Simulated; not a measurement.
# Pt/BeO/Pt: current against voltage, part 3 of 5

Wanted: I(V) for Pt/BeO/Pt. Both electrodes are Pt fcc(111); the barrier is BeO wurtzite(0001) (whole bilayers). In the first transport cell, after relaxation, the nearest pair of electrode and barrier is Pt–O at 2.20 Å, along the normal, at the lower face and Pt–Be at 2.41 Å, along the normal, at the upper one. All share a net of side 2.71 Å, which strains the lower electrode by -3.5 % and the barrier by +0.0 %, against typed lattice constants near PBE's. The first steps treat the bulk electrodes alone.

PBE DFT, plane waves, PAW files (the session's first sound run).

So far. Step 3 (Relaxation): The largest force component on a free atom ends at 0.032 eV/Å. The work functions of the outer faces are 5.82 and 5.76 eV.

**4. Current against voltage**

This step: PBE DFT, plane waves, PAW files; current against voltage, self-consistent between two reservoirs.

System of this step: Pt/BeO/Pt. The cell holds 28 atoms: 20 Pt, 4 O and 4 Be. Its edges and angles: a = 2.710 Å, b = 2.710 Å, c = 68.837 Å, α = 90.0°, β = 90.0°, γ = 120.0°. Regions: left electrode, 10 atoms (10 Pt); barrier, 8 atoms (4 O and 4 Be); right electrode, 10 atoms (10 Pt). Vacuum lies along c.

Under bias the potential drop changes the barrier, so density and potential are solved anew at each voltage between two reservoirs. The leads must hold the reservoirs as well as the screening charge.

input.yaml

```yaml
crystal:
  lattice:
    - [2.71, 0.0, 0.0]
    - [-1.355, 2.3469288443, 0.0]
    - [0.0, 0.0, 68.8365060255]
  atoms:
    - { symbol: Pt, position: [0.0, 0.0, 0.1016902281] }
    - { symbol: Pt, position: [0.33333333, 0.66666667, 0.1364589862] }
    - { symbol: Pt, position: [0.66666667, 0.33333333, 0.1712277443] }
    - { symbol: Pt, position: [0.0, 0.0, 0.2059965024] }
    - { symbol: Pt, position: [0.33333333, 0.66666667, 0.2407652605] }
    - { symbol: Pt, position: [0.66666667, 0.33333333, 0.2755340186] }
    - { symbol: Pt, position: [0.0, 0.0, 0.3103027767] }
    - { symbol: Pt, position: [0.33333333, 0.66666667, 0.3450715348] }
    - { symbol: Pt, position: [0.66666667, 0.33333333, 0.3798402929] }
    - { symbol: Pt, position: [0.0, 0.0, 0.4143788399] }
    - { symbol: O, position: [0.0, 0.0, 0.4463841736] }
    - { symbol: Be, position: [0.33333333, 0.66666667, 0.453199204] }
    - { symbol: O, position: [0.33333333, 0.66666667, 0.4778761122] }
    - { symbol: Be, position: [0.0, 0.0, 0.4853978645] }
    - { symbol: O, position: [0.0, 0.0, 0.5098804577] }
    - { symbol: Be, position: [0.33333333, 0.66666667, 0.5174080876] }
    - { symbol: O, position: [0.33333333, 0.66666667, 0.5419745286] }
    - { symbol: Be, position: [0.0, 0.0, 0.5494860353] }
    - { symbol: Pt, position: [0.0, 0.0, 0.5844406439] }
    - { symbol: Pt, position: [0.33333333, 0.66666667, 0.6201597071] }
    - { symbol: Pt, position: [0.66666667, 0.33333333, 0.6549284652] }
    - { symbol: Pt, position: [0.0, 0.0, 0.6896972233] }
    - { symbol: Pt, position: [0.33333333, 0.66666667, 0.7244659814] }
    - { symbol: Pt, position: [0.66666667, 0.33333333, 0.7592347395] }
    - { symbol: Pt, position: [0.0, 0.0, 0.7940034976] }
    - { symbol: Pt, position: [0.33333333, 0.66666667, 0.8287722557] }
    - { symbol: Pt, position: [0.66666667, 0.33333333, 0.8635410138] }
    - { symbol: Pt, position: [0.0, 0.0, 0.8983097719] }
kpoints:
  mp_grid: { grid: [12, 12, 1] }
scf:
  occupations: { method: fermi_dirac, width: 0.1 }
  max_iter: 150
hamiltonian:
  xc: pbe
output:
  current_voltage:
    bias: [0.8, 1.5, 2.0, 2.5]
    kmesh: [24, 24]
    leads: [[4, 5], [23, 24]]
    electrode_ends: [9, 18]
  write_potential: true
  write_density: true
  volumetric_format: npy
  elf: true
```

Started as:

```bash
$ dft run input.yaml --threads 4 --pin off --max-ram 16384MiB --backend cpu --events-out ev --progress --plain --runs-dir out
```

Numbers of over 12 decimals in the logs are rounded to 6 here.

Log:

```text
[...]
Crystal: 28 atoms, lattice volume = 437.812 Å³
Basis set: ecut = 420 eV, 8649 PW (Γ)
Bands: 236, of which v1, the nominal top of the filled ones, is band 196 counted from 1 (195 counted from 0)
Symmetry: 6 space group operations
[...]
k-points: 19 of 144 (time reversal used)
[...]
SCF iter   1: F=—  HF=-253115.119360 eV  |F-HF|=—  |Δ(HF+E_count)|=         —  Δρ=6.97e-2  dr2=6.25e3  ethr=1.77e-3  ⟨swp⟩=7.4  Hψ=18913  notcnv=0  defer=115
[...]
SCF iter  14: F=-253110.397634 eV  HF=-253110.397634 eV  |F-HF|=6.09e-8  |Δ(HF+E_count)|=   2.56e-9  Δρ=1.73e-6  dr2=6.40e-8  ethr=2.55e-11  ⟨swp⟩=11.8  Hψ=15967  notcnv=0
SCF 1 converged in 14 iterations: F = -253110.397634 eV  dr2 = 6.40e-8
[...]
bias +0 V, iteration  1: dr2 2.22e-1 eV, mean Fermi level 16.0984 eV
bias +0 V, iteration  2: dr2 6.59e-3 eV, mean Fermi level 16.0962 eV
bias +0 V, iteration  3: dr2 3.20e-3 eV, mean Fermi level 16.0972 eV
bias +0 V, iteration  4: dr2 3.34e-4 eV, mean Fermi level 16.0976 eV
bias +0 V, iteration  5: dr2 7.29e-5 eV, mean Fermi level 16.0977 eV
bias +0 V, iteration  6: dr2 1.30e-5 eV, mean Fermi level 16.0977 eV
bias +0 V, iteration  7: dr2 1.06e-6 eV, mean Fermi level 16.0978 eV
bias +0 V, iteration  8: dr2 2.69e-7 eV, mean Fermi level 16.0977 eV
bias +0 V, iteration  9: dr2 5.82e-8 eV, mean Fermi level 16.0977 eV
bias +0.8 V, iteration  1: dr2 3.58e3 eV, mean Fermi level 16.1702 eV
bias +0.8 V, iteration  2: dr2 8.47e2 eV, mean Fermi level 16.1060 eV
bias +0.8 V, iteration  3: dr2 1.30e0 eV, mean Fermi level 16.1053 eV
bias +0.8 V, iteration  4: dr2 6.17e-1 eV, mean Fermi level 16.0970 eV
bias +0.8 V, iteration  5: dr2 3.88e-2 eV, mean Fermi level 16.0994 eV
bias +0.8 V, iteration  6: dr2 1.87e-2 eV, mean Fermi level 16.0968 eV
bias +0.8 V, iteration  7: dr2 3.99e-3 eV, mean Fermi level 16.0969 eV
bias +0.8 V, iteration  8: dr2 1.36e-3 eV, mean Fermi level 16.0969 eV
bias +0.8 V, iteration  9: dr2 4.27e-4 eV, mean Fermi level 16.0968 eV
bias +0.8 V, iteration 10: dr2 2.00e-5 eV, mean Fermi level 16.0966 eV
bias +0.8 V, iteration 11: dr2 3.49e-6 eV, mean Fermi level 16.0967 eV
bias +0.8 V, iteration 12: dr2 7.17e-6 eV, mean Fermi level 16.0967 eV
bias +0.8 V, iteration 13: dr2 6.92e-7 eV, mean Fermi level 16.0967 eV
bias +0.8 V, iteration 14: dr2 1.15e-7 eV, mean Fermi level 16.0967 eV
bias +0.8 V, iteration 15: dr2 1.36e-8 eV, mean Fermi level 16.0967 eV
bias +1.5 V, iteration  1: dr2 9.75e-5 eV, mean Fermi level 16.0962 eV
bias +1.5 V, iteration  2: dr2 3.10e-4 eV, mean Fermi level 16.0954 eV
bias +1.5 V, iteration  3: dr2 3.08e-5 eV, mean Fermi level 16.0957 eV
bias +1.5 V, iteration  4: dr2 2.36e-5 eV, mean Fermi level 16.0957 eV
bias +1.5 V, iteration  5: dr2 1.32e-5 eV, mean Fermi level 16.0957 eV
bias +1.5 V, iteration  6: dr2 2.14e-6 eV, mean Fermi level 16.0957 eV
bias +1.5 V, iteration  7: dr2 5.88e-7 eV, mean Fermi level 16.0957 eV
bias +1.5 V, iteration  8: dr2 2.78e-8 eV, mean Fermi level 16.0957 eV
bias +2 V, iteration  1: dr2 2.39e-5 eV, mean Fermi level 16.0953 eV
bias +2 V, iteration  2: dr2 8.13e-5 eV, mean Fermi level 16.0951 eV
bias +2 V, iteration  3: dr2 9.83e-5 eV, mean Fermi level 16.0953 eV
bias +2 V, iteration  4: dr2 5.61e-6 eV, mean Fermi level 16.0954 eV
bias +2 V, iteration  5: dr2 5.87e-5 eV, mean Fermi level 16.0955 eV
bias +2 V, iteration  6: dr2 1.54e-6 eV, mean Fermi level 16.0955 eV
bias +2 V, iteration  7: dr2 3.01e-6 eV, mean Fermi level 16.0955 eV
bias +2 V, iteration  8: dr2 3.59e-7 eV, mean Fermi level 16.0955 eV
bias +2 V, iteration  9: dr2 9.94e-8 eV, mean Fermi level 16.0955 eV
bias +2.5 V, iteration  1: dr2 3.15e-5 eV, mean Fermi level 16.0953 eV
bias +2.5 V, iteration  2: dr2 1.48e-4 eV, mean Fermi level 16.0950 eV
bias +2.5 V, iteration  3: dr2 1.65e-5 eV, mean Fermi level 16.0952 eV
bias +2.5 V, iteration  4: dr2 1.72e-5 eV, mean Fermi level 16.0953 eV
bias +2.5 V, iteration  5: dr2 2.01e-5 eV, mean Fermi level 16.0953 eV
bias +2.5 V, iteration  6: dr2 5.76e-7 eV, mean Fermi level 16.0953 eV
bias +2.5 V, iteration  7: dr2 4.24e-7 eV, mean Fermi level 16.0954 eV
bias +2.5 V, iteration  8: dr2 1.30e-7 eV, mean Fermi level 16.0954 eV
bias +2.5 V, iteration  9: dr2 5.51e-8 eV, mean Fermi level 16.0954 eV
transmission: 308 of 3050 steps passed
transmission: 612 of 3050 steps passed
[...]
transmission: 3050 of 3050 steps passed
WARN: The output density's exchange-correlation potential varies sharply where the density is thin. Do not read a vacuum level from v_tot or v_xc, or from such a field of the output density. On a cell that repeats whose density bears no net charge and no dipole along the vacuum's axis use v_es (v_loc + v_h of the components); under efield.dipole_correction with no amplitude use v_es + v_field, which holds any externa [...]
SCF converged after 14 iterations
Free energy (F): -253110.397634 eV
[...]
Internal energy: -253109.441393 eV  (E = F + TS)
E sigma→0 (E₀):  -253109.919514 eV
Entropy (-TS):   -0.956240 eV (-34.151 meV/atom)
Fermi energy:    16.092595 eV
[...]
--- Band table (eV; the first three rows and the last of 19) ---
  k-point 0: bands = [... 192 lower, 15.0910, 15.0910, 15.2358, 15.2358, 15.3212, 15.3212, 15.3576, 15.4898, ... 36 higher]
  k-point 1: bands = [... 192 lower, 14.9917, 14.9929, 15.0752, 15.1024, 15.2275, 15.2316, 15.3104, 15.4163, ... 36 higher]
  k-point 2: bands = [... 192 lower, 14.9382, 14.9767, 15.0121, 15.1962, 15.2275, 15.2642, 15.4710, 15.4829, ... 36 higher]
  k-point 18: bands = [... 192 lower, 15.8136, 15.8138, 15.8179, 16.1349, 20.4621, 21.1136, 21.1242, 21.1281, ... 36 higher]
--- Current–voltage curve ---
  leads      : [4, 5] from 7.00 to 26.15 and [23, 24] from 42.69 to 61.84 Å, reservoirs outside 19.18 and 49.65
  electrodes : end at 28.52 and 40.23 Å
  density    : 267 bands, filled at a thermal energy of 1.000e-1 eV; current at 300 K
  bias (V)   current (A)   every other point   every other energy   edges, levels   drop (V)   electrons moved   misfit (meV)   iterations
        +0      0.0000e0            0.0000e0             0.0000e0        0.0000e0     +0.000            0.00e0           30.5   9
      +0.8     6.6506e-9           6.3465e-9            6.6362e-9      7.4227e-12     +0.799           3.53e-3           30.5   15
[...]
+2     1.2510e-8           9.9158e-9            1.2509e-8      9.0039e-12     +1.998           8.75e-3           30.9   9
      +2.5     1.9484e-8           1.6020e-8            1.9486e-8       1.3044e-9     +2.498           1.09e-2           31.2   9
  At 0 V the conductance is 8.6717e-9 S, 1.3634e11 S/m².
```

Run time: 29 min. Hardware: 4 threads of Arm Neoverse V1, shared host; peak memory 4.2 GiB; 1.8 h of CPU time.

Numbers from this step:

```
free energy              : -253110.3976 eV
Fermi energy             : 16.09 eV
conductance at zero bias : 1.36e11 S/m²
```

Checks by voltage:

```tsv
bias (V)	current density (ampere/m²)	current on every other mesh point (ampere)	drop across the junction (V)	electrons moved	electrons in bound states	misfit, lower lead (eV)	misfit, upper lead (eV)	iterations
0	0	0	0	0	0	0.02929	0.03055	9
0.8	1.05e11	6.35e-9	0.7993	0.003531	8.55e-5	0.02995	0.03052	15
1.5	1.54e11	1.05e-8	1.498	0.006589	1.86e-4	0.0305	0.03029	8
2	1.97e11	9.92e-9	1.998	0.008747	3.23e-4	0.03088	0.03007	9
2.5	3.06e11	1.60e-8	2.498	0.01086	5.18e-4	0.03122	0.02986	9
```

Cell area 6.360 Å^2. The current through one cell by bias:

```tsv
bias (V)	current through one cell (nA)
0.00	0
0.80	6.65
1.50	9.82
2.00	12.5
2.50	19.5
```

Bias 0 V. Table of transmission and channels, zone mean by energy, zero at the mean Fermi level:

```tsv
energy (eV)	transmission	channels, left	channels, right
-0.259	1.4e-4	1.69	1.69
-0.233	1.2e-4	1.61	1.61
-0.207	1.2e-4	1.56	1.56
-0.181	1.2e-4	1.51	1.51
-0.155	1.2e-4	1.56	1.56
-0.129	1.1e-4	1.52	1.52
-0.103	1.1e-4	1.49	1.49
-0.078	1.1e-4	1.43	1.43
-0.052	1.1e-4	1.39	1.39
-0.026	1.1e-4	1.27	1.27
0.000	1.1e-4	1.16	1.16
0.026	1.1e-4	1.17	1.17
0.052	1.1e-4	1.10	1.10
0.078	1.1e-4	1.09	1.09
0.103	1.1e-4	1.07	1.07
0.129	1.1e-4	1.07	1.07
0.155	1.1e-4	1.03	1.03
0.181	1.2e-4	1.01	1.01
0.207	1.2e-4	0.979	0.979
0.233	1.1e-4	0.854	0.854
0.259	1.1e-4	0.865	0.865
```

Bias 2.5 V. Table of transmission and channels, zone mean by energy, zero at the mean Fermi level:

```tsv
energy (eV)	transmission	channels, left	channels, right
-1.53	0.00103	1.70	1.77
-1.45	7.5e-4	1.66	1.54
-1.37	4.3e-4	1.62	1.51
-1.34	4.9e-4	1.63	1.44
-1.27	4.0e-4	1.63	1.23
-1.19	3.3e-4	1.59	1.12
-1.11	3.1e-4	1.66	1.08
-1.03	2.9e-4	1.69	0.958
-0.96	2.9e-4	1.74	0.865
-0.90	3.2e-4	1.73	0.854
-0.85	8.3e-5	1.80	0.797
-0.78	6.7e-5	1.82	0.615
-0.70	4.9e-5	1.74	0.604
-0.62	4.0e-5	1.68	0.578
-0.54	4.5e-5	1.78	0.609
-0.47	4.4e-5	1.70	0.651
-0.36	5.0e-5	1.66	0.620
-0.28	4.1e-5	1.76	0.630
-0.21	4.7e-5	1.72	0.630
-0.13	5.8e-5	1.61	0.630
-0.05	6.1e-5	1.68	0.641
0.00	6.3e-5	1.62	0.641
0.05	6.8e-5	1.62	0.672
0.13	7.2e-5	1.56	0.672
0.21	7.6e-5	1.58	0.714
0.28	8.3e-5	1.69	0.714
0.36	8.6e-5	1.71	0.714
0.41	9.9e-5	1.64	0.724
0.47	5.9e-5	1.60	0.703
0.54	6.0e-5	1.58	0.703
0.62	6.7e-5	1.59	0.729
0.70	7.5e-5	1.66	0.719
0.78	6.3e-5	1.75	0.708
0.85	6.2e-5	1.78	0.75
0.96	6.8e-5	1.74	0.75
1.03	8.3e-5	1.60	0.771
1.11	6.7e-5	1.56	0.802
1.19	6.7e-5	1.34	0.812
1.27	9.3e-5	1.18	0.792
1.34	1.1e-4	1.07	0.771
1.37	1.1e-4	1.07	0.771
1.45	9.9e-5	0.979	0.771
1.53	9.3e-5	0.854	0.75
```

Table of Hartree potential energy less that at 0 V, planar mean by z:

```tsv
z (Å)	0.8 V (eV)	1.5 V (eV)	2 V (eV)	2.5 V (eV)
0.0	-0.00396	-0.00451	-0.00711	-0.00657
2.5	0.181	0.341	0.455	0.570
5.0	0.359	0.674	0.899	1.12
7.5	0.398	0.747	0.996	1.25
10.0	0.399	0.748	0.998	1.25
12.5	0.399	0.748	0.998	1.25
15.0	0.399	0.748	0.997	1.25
17.5	0.398	0.745	0.994	1.24
20.0	0.398	0.747	0.997	1.25
22.5	0.399	0.748	0.998	1.25
25.0	0.399	0.747	0.997	1.25
27.5	0.403	0.756	1.01	1.26
30.0	0.360	0.675	0.899	1.12
32.5	0.179	0.333	0.442	0.546
35.0	-0.0475	-0.0928	-0.127	-0.165
37.5	-0.267	-0.502	-0.672	-0.843
40.0	-0.398	-0.746	-0.994	-1.24
42.5	-0.401	-0.752	-1.00	-1.25
45.0	-0.401	-0.752	-1.00	-1.25
47.5	-0.401	-0.752	-1.00	-1.25
50.0	-0.401	-0.751	-1.00	-1.25
52.5	-0.401	-0.751	-1.00	-1.25
55.0	-0.401	-0.751	-1.00	-1.25
57.5	-0.401	-0.753	-1.00	-1.25
60.0	-0.401	-0.752	-1.00	-1.25
62.5	-0.401	-0.753	-1.00	-1.25
65.0	-0.286	-0.532	-0.712	-0.887
67.5	-0.103	-0.189	-0.254	-0.315
```

ELF in the ca plane at fractional y = 1.000, with atoms of Pt and O and Be within 0.2 Å of it. It is the smooth field of the valence electrons, not physical close to the nuclei.

Ten even steps from '0' (0.00) to '9' (0.83), each cell a mean:
```
88301100399689400100166578873223322112233224
97213552158998302553134456653223332222333223
74125885124774125786213334432234443223443322
11147886101121137886211233322234543333454322
42136885112443126886212333332234543223454322
96214663147997213674224445543223333223333223
98301220289898401220155567763223332112332224
68400000499469500000176578874223322112233224
```
Columns run along c (16.0 Å, from fractional 0.45 to 0.68 of the cell), rows up along a (2.7 Å). Atoms in or near the plane, at fractional coordinates: Be at (0.49, 0.00), O at (0.51, 0.00), Be at (0.55, 0.00), Pt at (0.58, 0.00).

Electrostatic potential energy in the ca plane at fractional y = 1.000, with atoms of Pt and O and Be within 0.2 Å of it. With pseudopotentials it is smooth inside the atoms' cores, unlike the true potential.

Ten even steps from '0' (-40 eV) to '9' (19 eV), each cell a mean:
```
27999632584127999732489600017999999999999996
69999866898668999876799831148998889999888998
89999999999988999999999986689997568998657999
88999999999988999999999999999986347997436899
88999999999988999999999998899986458998546899
89999987899889999987899853369998779999778998
48999744686348999743689610027999999999999996
16999611473016999620489500006999999999999995
```
Columns run along c (16.0 Å, from fractional 0.45 to 0.68 of the cell; values clipped at the 3rd and 97th percentile), rows up along a (2.7 Å). Atoms in or near the plane, at fractional coordinates: Be at (0.49, 0.00), O at (0.51, 0.00), Be at (0.55, 0.00), Pt at (0.58, 0.00).

Valence density in the ca plane at fractional y = 1.000, with atoms of Pt and O and Be within 0.2 Å of it. It is the smooth field of the valence electrons, not physical close to the nuclei.

Ten steps, logarithmic in the rise over the least value, from '0' (0 e/Å³) to '9' (11 e/Å³), each cell a mean:
```
85200111246885200110113589984212221111222225
53101221124664101222112468863223332112333224
32112332112332112332101245532234553223554322
11013432000111013442100123321235654224565321
21113432101221112332100233332235654224565322
43112332123543101232111357653223443223443223
74201221236775201121112579974222322112232224
85200100247986200100123689985212221111222225
```
Columns run along c (16.0 Å, from fractional 0.45 to 0.68 of the cell), rows up along a (2.7 Å). Atoms in or near the plane, at fractional coordinates: Be at (0.49, 0.00), O at (0.51, 0.00), Be at (0.55, 0.00), Pt at (0.58, 0.00).

All 5 points reached self-consistency. On every other mesh point the currents change by up to 21 %. The leads' potential repeats within 31 meV.

(Continued in part 4 of 5.)

[Logs are printed without paths, hosts, clocks, repeated set-up lines and the standing remarks that a program may print on its own settings, such as how far it seeks lower states.]

[Hosts, paths, dates, database ids (printed as entryN), source tags and the programs' standing remarks are cut or masked in the printed files.]
